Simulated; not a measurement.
# Simulated STM of Pt(111)-(2x2)-Sn, hcp site, part 2 of 2

Wanted: filled- and empty-state images of Pt(111)-(2x2)-Sn, hcp site.

Plane-wave DFT, PBE-D3(BJ), built-in PAW (the session's first sound run).

So far, work function, upper face (eV): step 2 (relaxing the slab, PBE D3(BJ)) 4.26; step 3 (images and spectra, PBE D3(BJ)) 4.29; step 4 (another functional: hamiltonian.xc = "lda") 4.54; step 5 (another functional: hamiltonian.xc = "rpbe") 4.19.

**7. The same run with other settings: scf.n_extra_bands = 16**

Another changed input: it repeats the earlier run that gave the images with scf.n_extra_bands from 33 to 16; its output block differs too.

File input.yaml:

```yaml
crystal:
  lattice:
    - [5.5437171645, 0.0, 0.0]
    - [2.7718585823, 4.8009998959, 0.0]
    - [0.0, 0.0, 26.0926661593]
  atoms:
    - { symbol: Pt, position: [0.0, 0.0, 0.325762034] }
    - { symbol: Pt, position: [0.0, 0.5, 0.325762034] }
    - { symbol: Pt, position: [0.5, 0.0, 0.325762034] }
    - { symbol: Pt, position: [0.5, 0.5, 0.325762034] }
    - { symbol: Pt, position: [0.1666666667, 0.1666666667, 0.4124995502] }
    - { symbol: Pt, position: [0.1666666667, 0.6666666667, 0.4124995502] }
    - { symbol: Pt, position: [0.6666666667, 0.1666666667, 0.4124995502] }
    - { symbol: Pt, position: [0.6666666667, 0.6666666667, 0.4124995502] }
    - { symbol: Pt, position: [0.3333333333, 0.3333333333, 0.5001069873] }
    - { symbol: Pt, position: [0.3335301431, 0.8332349285, 0.4997162332] }
    - { symbol: Pt, position: [0.8332349285, 0.3335301431, 0.4997162332] }
    - { symbol: Pt, position: [0.8332349285, 0.8332349285, 0.4997162332] }
    - { symbol: Pt, position: [0.0, 0.0, 0.5877267459] }
    - { symbol: Pt, position: [-0.0065429996, 0.5032714998, 0.5899451652] }
    - { symbol: Pt, position: [0.5032714998, -0.0065429996, 0.5899451652] }
    - { symbol: Pt, position: [0.5032714998, 0.5032714998, 0.5899451652] }
    - { symbol: Sn, position: [0.3333333333, 0.3333333333, 0.6704935543] }
kpoints:
  mp_grid: { grid: [12, 12, 1] }
hamiltonian:
  xc: pbe
  dispersion: d3bj
scf:
  occupations: { method: fermi_dirac, width: 0.05 }
  convergence: { dr2_threshold: 1.0e-09 }
  n_extra_bands: 16
efield:
  axis: 3
  dipole_correction: true
  ramp_position: 0.97
  ramp_width: 0.06
output:
  band_densities: [{ e_range: [-0.7, 0] }, { e_range: [0, 0.7] }]
  write_potential: true
  write_density: true
  volumetric_format: npy
```

On the command line:

```
$ dft run input.yaml --threads 8 --pin off --max-ram 12288MiB --backend cpu --events-out ev --progress --plain --runs-dir out
```

Run time: 1.7 min. Hardware: 8 threads of Arm Neoverse V2, shared host; peak memory 5.7 GiB.

This step gave:

- energy at zero smearing: -206399.0994 eV
- work function, upper face: 4.287 eV
- work function, lower face: 5.677 eV
- dipole along the normal: 0.2044 e·Å
- decay constant at -0.7 V: 1.144 Å⁻¹
- decay constant at +0.7 V: 1.073 Å⁻¹
- step between the vacuum levels: -1.389 eV

Tip height over the top atom over a1 and a2. Constant current at the density 3.272e-04 e/Å^3, sample bias +0.7 V.

Ten even steps from '_' (1.51 Å) to '@' (3.03 Å):
```
______..::::--==++++++++++++==--::::..__
............::----==========----::......
::::::::::....::::::::----::::::::....::
----------::::::..................::::::
============----::....________....::----
++++******++++==--::..__________..::--==
++****####****++++==::..________..::==++
**######%%######**++==--..______..--==++
**##%%%%%%%%%%%%##**++==--..____..--==++
**##%%%%@@@@@@%%%%##**++==::......::==++
**##%%@@@@@@@@@@@@%%##**++==::....::==++
**##%%@@@@@@@@@@@@@@%%##**++--::..::--++
++##%%%%@@@@@@@@@@@@%%%%##++==--::::--==
++**##%%@@@@@@@@@@@@@@%%##**++--::..::--
==++**##%%@@@@@@@@@@@@%%##**++==::....::
--==**##%%%%@@@@@@@@@@%%%%##**==--::..::
::--==**####%%%%@@@@%%%%####**==--::....
..::--==****##%%%%%%%%%%##****==--::..__
__..::--==++**############**++==--::..__
____..::--==++++**********++++==--::..__
```
Columns: a1 from 0 to 0.95; rows upwards: a2 from 0 to 0.95.

```csv
quantity,this run,earlier run,difference
"work function, upper face (eV)",4.287,4.287,1.7e-5
"work function, lower face (eV)",5.677,5.677,-1.9e-5
dipole along the normal (e·Å),0.2044,0.2044,-5.4e-6
decay constant at -0.7 V (Å⁻¹),1.144,1.144,2.7e-7
decay constant at +0.7 V (Å⁻¹),1.073,1.073,1.0e-6
"corrugation at +0.7 V, setpoint from 2.5 Å (Å)",1.535,1.535,6.8e-8
```

Nothing in the table moves by 0.01 in its unit (for the dipole 0.5 % and 5e-5 e·Å). The run took 14 SCF cycles against 15.

**8. Outcome**

```
work function                                                        : 4.29 eV
filled states, sample bias -0.2 V, setpoint the mean density at 4 Å  : corrugation 0.90 Å, highest over Sn
filled states, sample bias -0.7 V, setpoint the mean density at 4 Å  : corrugation 0.90 Å, highest over Sn
filled states, sample bias -1.5 V, setpoint the mean density at 4 Å  : corrugation 0.91 Å, highest over Sn
empty states, sample bias +0.2 V, setpoint the mean density at 2.5 Å : corrugation 1.3 Å, highest over Sn
empty states, sample bias +0.2 V, setpoint the mean density at 4 Å   : corrugation 0.84 Å, highest over Sn
empty states, sample bias +0.7 V, setpoint the mean density at 2.5 Å : corrugation 1.5 Å, highest over Sn
empty states, sample bias +0.7 V, setpoint the mean density at 4 Å   : corrugation 0.71 Å, highest over Sn
empty states, sample bias +1.5 V, setpoint the mean density at 2.5 Å : corrugation 1.5 Å, highest over Sn
empty states, sample bias +1.5 V, setpoint the mean density at 4 Å   : corrugation 0.63 Å, highest over Sn
```

In words: The bright spots lie over Sn in the filled states and over Sn in the empty states, with corrugations from 0.63 to 1.5 Å. Between 3 and 5 Å the density falls as exp(−2κz) with κ from 1.00 to 1.20 Å⁻¹, so the current drops by a factor of 7.4 to 11 per ångström. The Tersoff-Hamann model takes an s-wave tip and leaves out forces between tip and sample. Images nearer than 3 Å are at the edge of what it can describe. The in-plane cell was held at the value typed in, not relaxed. Spin-orbit coupling is left out, which matters for the bands of elements this heavy.

[Logs are printed without paths, hosts, clocks, repeated set-up lines and the standing remarks that a program may print on its own settings, such as how far it seeks lower states.]

[Hosts, paths, dates, database ids (printed as entryN), source tags and the programs' standing remarks are cut or masked in the printed files.]
